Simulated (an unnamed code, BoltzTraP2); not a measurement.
# Carriers in Ba2SeS (invented, CuAu-ordered zincblende type), part 4 of 4

How do electrons and holes move in Ba2SeS (invented, CuAu-ordered zincblende type)? Find the band edges, their curvature and the transport coefficients against doping.

unnamed code; DFT PBE, scalar-relativistic, plane waves, PAW.

So far, gap on the ground-state mesh (eV): step 2 (a first look on a coarse mesh) 2.42; step 3 (relaxing cell and atoms, k-mesh 6×6×4, smearing width 0.02 eV) 2.56; step 9 (k-mesh 6×6×4, smearing width 0.01 eV, other band count) 2.56.

## (11) BoltzTraP2

A public code on the same bands checks the own sums.

This step: DFT PBE, scalar-relativistic, plane waves, PAW; rigid bands, constant relaxation time (BoltzTraP2 26.3.1).

The run is started by

```
$ btp2 -vv -n 2 interpolate -m 5 -e -0.12 -E 0.12 boltztrap.boltztrap
$ btp2 -vv -n 2 integrate interpolation.bt2 250:800:250
```

Numbers of over 12 decimals in the logs are rounded to 6 here.

The log of the run:

```text
[... loader messages cut ...]
INFO    │ successfully loaded a VASP calculation
INFO    │ Fermi energy: 0.168123
INFO    │ Number of independent second-order linear response tensors: 2
INFO    │ Nvalence (before BANDANA) = 42.0
INFO    │ BANDANA output
INFO    │ 15 0.080611 0.095399 True
INFO    │ 16 0.080611 0.098420 True
INFO    │ 17 0.096009 0.118346 True
INFO    │ 18 0.096678 0.119679 True
INFO    │ 19 0.105225 0.120640 True
INFO    │ 20 0.108741 0.121153 True
INFO    │ 21 0.215093 0.271216 True
INFO    │ 22 0.243957 0.286807 True
INFO    │ 23 0.268945 0.300458 True
INFO    │ 24 0.273850 0.303544 True
INFO    │ Nvalence (after BANDANA chops off low and high lying bands) = 12.0
INFO    │ there are 140 irreducible k points in the input
INFO    │ 700 irreducible k points have been requested
INFO    │ 16 unique rotations
INFO    │ 11200 total k points in the sphere
INFO    │ 870 irreducible k points have been generated
INFO    │ the interpolation took 0.0674 s
INFO    │ about to save the results to <dir>
INFO    │ saving the results took 0.0496 s
INFO    │ successfully loaded a BT2 calculation
INFO    │ Fermi energy: 0.168123
INFO    │ sucessfully loaded interpolation.bt2
INFO    │ rebuilding the bands took 0.25 s
INFO    │ computing the DOS took 0.164 s
INFO    │ smoothing the DOS took 0.000559 s
INFO    │ Temperatures: [250. 500. 750.]
INFO    │ Fermi level from DFT: 0.168123
INFO    │ Refined Fermi level: 0.168223
INFO    │ Intrinsic chemical potential for each T: [0.16822311 0.16822311 0.16822311]
INFO    │ Chemical potentials: [0.10257079 0.10296629 0.10336179 0.10375728 0.10415278 0.10454827
INFO    │  ...
INFO    │ computing the FD moments took 0.127 s
INFO    │ trace output file: interpolation.trace
INFO    │ conductivity/seebeck output file: interpolation.condtens
INFO    │ Hall coefficient output file: interpolation.halltens
INFO    │ JSON output file: interpolation.btj
```

The job ended after 4.2 s (2 threads of Intel Xeon Platinum 8375C at 2.90GHz (Ice Lake), shared host; peak memory 0.98 GiB).

Resolved: 1.6 or more steps of the interpolation mesh to the thermal or Fermi wavevector, and some 400 points in the thermal shell; interpolated between the rows of .condtens and .halltens to the stated doping; y agrees with x. Transport, by row:

```
T (K)  doping (cm^-3, + holes)  mu - E_VBM (eV)  S x (uV/K)  S z (uV/K)  sigma/tau x (1/(Ω m s))  sigma/tau z (1/(Ω m s))  kappa_e/tau x (W/(m K s))  kappa_e/tau z (W/(m K s))  R_H xyz, B along z (cm³/C)  resolved by the mesh
  250                 -1.00e21            3.202       -12.4       -27.9                  2.42e19                  4.57e19                    1.70e14                    2.75e14                    -0.00717                   yes
  250                 -3.00e20            2.937         -17         -18                  1.72e19                  1.97e19                    9.05e13                    1.10e14                     -0.0197                    no
  250                 -1.00e20            2.747       -41.5       -42.8                  6.52e18                  6.78e18                    3.84e13                    4.11e13                     -0.0624                    no
  250                 -3.00e19             2.64       -95.1       -94.1                  2.02e18                  2.10e18                    1.14e13                    1.23e13                      -0.211                    no
  250                 -1.00e19            2.588      -167.9      -164.6                  6.72e17                  7.27e17                    3.44e12                    3.58e12                      -0.639                    no
  250                 -1.00e18            2.524      -345.1      -346.3                  6.98e16                  7.46e16                    3.39e11                    3.47e11                       -6.19                    no
  250                  1.00e18           0.1282       730.1       773.8                  1.20e16                  1.05e16                    5.01e10                    3.80e10                        6.23                   yes
  250                  1.00e19           0.0784         532       575.3                  1.19e17                  1.05e17                    5.03e11                    3.82e11                       0.623                   yes
  250                  3.00e19           0.0545       437.9       480.3                  3.57e17                  3.16e17                    1.50e12                    1.15e12                       0.207                   yes
  250                  1.00e20           0.0275       336.3       375.6                  1.18e18                  1.07e18                    4.98e12                    3.91e12                      0.0619                   yes
  250                  3.00e20            0.001       246.6       278.9                  3.42e18                  3.30e18                    1.47e13                    1.22e13                      0.0204                   yes
  250                  1.00e21          -0.0344       155.8       172.4                  1.06e19                  1.15e19                    4.76e13                    4.49e13                     0.00605                   yes
  500                 -1.00e21            3.169       -30.8       -45.8                  2.51e19                  4.18e19                    3.82e14                    5.72e14                    -0.00733                   yes
  500                 -3.00e20             2.93       -38.4       -48.6                  1.58e19                  1.87e19                    1.74e14                    2.20e14                      -0.021                   yes
  500                 -1.00e20             2.74       -83.9       -88.2                  6.38e18                  6.78e18                    6.65e13                    7.46e13                     -0.0624                    no
  500                 -3.00e19            2.622      -162.1      -162.7                  2.00e18                  2.11e18                    1.92e13                    2.11e13                      -0.208                    no
  500                 -1.00e19            2.554      -246.6      -245.9                  6.72e17                  7.12e17                    6.26e12                    6.82e12                      -0.627                   yes
  500                 -1.00e18            2.445      -439.3      -438.5                  6.76e16                  7.17e16                    6.19e11                    6.69e11                       -6.27                   yes
  500                  1.00e18           0.3075       811.7       820.1                  9.73e15                  1.04e16                    6.63e10                    5.81e10                        6.78                   yes
  500                  1.00e19           0.2081       613.4       621.6                  9.73e16                  1.04e17                    6.65e11                    5.81e11                       0.678                   yes
  500                  3.00e19           0.1606       518.8       526.9                  2.92e17                  3.11e17                    1.99e12                    1.74e12                       0.226                   yes
  500                  1.00e20            0.108       415.5         423                  9.68e17                  1.04e18                    6.64e12                    5.83e12                      0.0679                   yes
  500                  3.00e20           0.0585       321.8       327.8                  2.87e18                  3.10e18                    1.98e13                    1.76e13                      0.0227                   yes
  500                  1.00e21         -6.00e-4       221.1         223                  9.26e18                  1.02e19                    6.55e13                    5.99e13                     0.00695                   yes
  750                 -1.00e21            3.133         -55       -68.4                  2.53e19                  3.95e19                    6.06e14                    8.18e14                     -0.0076                   yes
  750                 -3.00e20            2.911       -59.8       -76.9                  1.47e19                  1.78e19                    2.44e14                    3.25e14                     -0.0221                   yes
  750                 -1.00e20            2.724      -117.3      -126.4                  6.07e18                  6.62e18                    8.77e13                    1.06e14                     -0.0634                    no
  750                 -3.00e19            2.592      -205.1      -210.1                  1.93e18                  2.06e18                    2.58e13                    3.04e13                       -0.21                   yes
  750                 -1.00e19            2.505      -294.5      -298.2                  6.51e17                  6.94e17                    8.49e12                    9.93e12                      -0.629                   yes
  750                 -1.00e18            2.348      -490.2      -493.4                  6.54e16                  6.97e16                    8.43e11                    9.82e11                       -6.29                   yes
  750                  1.00e18           0.5022       848.1       843.8                  8.34e15                  8.95e15                    6.79e10                    5.59e10                        7.77                   yes
  750                  1.00e19           0.3533       649.7       645.5                  8.34e16                  8.95e16                    6.81e11                    5.61e11                       0.777                   yes
  750                  3.00e19           0.2821       555.1       550.8                  2.50e17                  2.68e17                    2.04e12                    1.69e12                       0.259                   yes
  750                  1.00e20           0.2036       451.4       446.9                  8.31e17                  8.93e17                    6.81e12                    5.62e12                      0.0779                   yes
  750                  3.00e20           0.1308         357       351.9                  2.48e18                  2.66e18                    2.04e13                    1.69e13                      0.0261                   yes
  750                  1.00e21           0.0467         254         247                  8.04e18                  8.67e18                    6.72e13                    5.60e13                     0.00801                   yes
```

## (12) A request that does not fit

In this try the input is made faulty on purpose, to show what that does.

An input tried on the way.

This step: DFT PBE, scalar-relativistic, plane waves, PAW (unnamed code).

input.yaml

```yaml
crystal:
  lattice:
    - [5.0764506857, 0.0, 0.0]
    - [0.0, 5.0764506857, 0.0]
    - [0.0, 0.0, 7.1660513014]
  atoms:
    - { symbol: S, position: [0.0, 0.0, 0.0] }
    - { symbol: Se, position: [0.5, 0.5, 0.5] }
    - { symbol: Ba, position: [0.0, 0.5, 0.2381051615] }
    - { symbol: Ba, position: [0.5, 0.0, 0.7618948385] }
kpoints:
  mp_grid: { grid: [6, 6, 4] }
hamiltonian:
  xc: pbe
scf:
  occupations: { method: fixed }
output:
  forces: true
  stress: true
  eigenvalues: true
phonons:
  electrical_resistivity: { temperatures: [300] }
  qmesh: [2, 2, 2]
```

The run is started by

```
$ dft run input.yaml --threads 2 --pin off --max-ram 5120MiB --backend cpu --events-out ev --progress --plain --runs-dir out
```

The log of the run:

```text
Error: phonons.electrical_resistivity with scf.occupations: <method: fixed | width below 1e-15 eV> — under fixed occupations no state is partly filled, and the resistivity is of the states about the Fermi level of a metal; use a smeared scf.occupations method, or remove phonons.electrical_resistivity
```

The job ended after 0.02 s (2 threads; peak memory 0.043 GiB).

The input was rejected at the start.

The program's message: “Error: phonons.electrical_resistivity with scf.occupations: <method: fixed | width below 1e-15 eV> — under fixed occupations no state is partly filled, and the resistivity is of the states about the F …”

The fault put into the input: a metal's resistivity asked of a crystal with a gap.

## (13) Another input tried, k-mesh 6×6×4

In this try the input is made faulty on purpose, to show what that does.

Edit input.yaml of step 12 so:

```diff
@@ -15,3 +15,3 @@
 scf:
-  occupations: { method: fixed }
+  occupations: { method: fermi_dirac, width: 0.05, conduction_electrons: -0.2 }
 output:
@@ -20,4 +20 @@
   eigenvalues: true
-phonons:
-  electrical_resistivity: { temperatures: [300] }
-  qmesh: [2, 2, 2]
```

The log of the run:

```text
Error: invalid value for `scf.occupations.conduction_electrons`: must be finite and ≥ 0.01; got -0.2
```

Wall time 0.02 s (2 threads); peak memory 0.041 GiB.

The program refused the input before any cycle.

The program's message: “Error: invalid value for `scf.occupations.conduction_electrons`: must be finite and ≥ 0.01; got -0.2”

The fault put into the input: a negative number of excited electrons.

## (14) Summary of results

| Property | Result |
| --- | --- |
| gap | 2.556 eV, indirect |
| valence-band maximum | A |
| conduction-band minimum | Γ |
| electron masses (mₑ) | 0.373, 0.389, 0.389 |
| hole masses (mₑ) | 1.38, 1.38, 26.2 |
| Seebeck coefficient at 300 K, n-type 1e19 cm⁻³ (x, y, z) | -186, -186, -186 µV/K |
| Seebeck coefficient at 300 K, p-type 1e19 cm⁻³ (x, y, z) | 556, 556, 588 µV/K |

**Reading.** Ba2SeS (invented, CuAu-ordered zincblende type) has an indirect gap of 2.56 eV at this level, from A to Γ, with conductivity masses of 0.38 mₑ (from the curvature) for electrons and 2.0 mₑ for holes. The conduction valley is nearly isotropic. At 1e20 cm⁻³ and 300 K the power factor over τ is larger for holes, by a factor of 7.8; equal relaxation times are assumed, which favours heavy bands. Between 1e17 and 1e18 cm⁻³ the Seebeck coefficient of holes falls by 198 µV/K, the (k/e) ln 10 = 198 µV/K a decade of a non-degenerate gas. At 300 K and 1e18 cm⁻³ the holes give a Lorenz number of 1.54e-8 V²/K², against 1.86e-8 for one parabolic band: bands that are flat along one direction or narrow against kT pull it down (1.49e-8 in two dimensions). Semilocal functionals usually give gaps that are too small, and light masses that are too light along with them. Spin–orbit coupling is left out, which can shift and split bands of the heavier elements. The structure was built on a prototype and is not known to exist; its stability against other structures was not tested.

[Launcher and loader lines and one remark on files are left out of these logs.]

[Logs are printed without paths, hosts, clocks, repeated set-up lines and the standing remarks that a program may print on its own settings, such as how far it seeks lower states.]

[Hosts, paths, dates, database ids (printed as entryN), source tags and the programs' standing remarks are cut or masked in the printed files.]
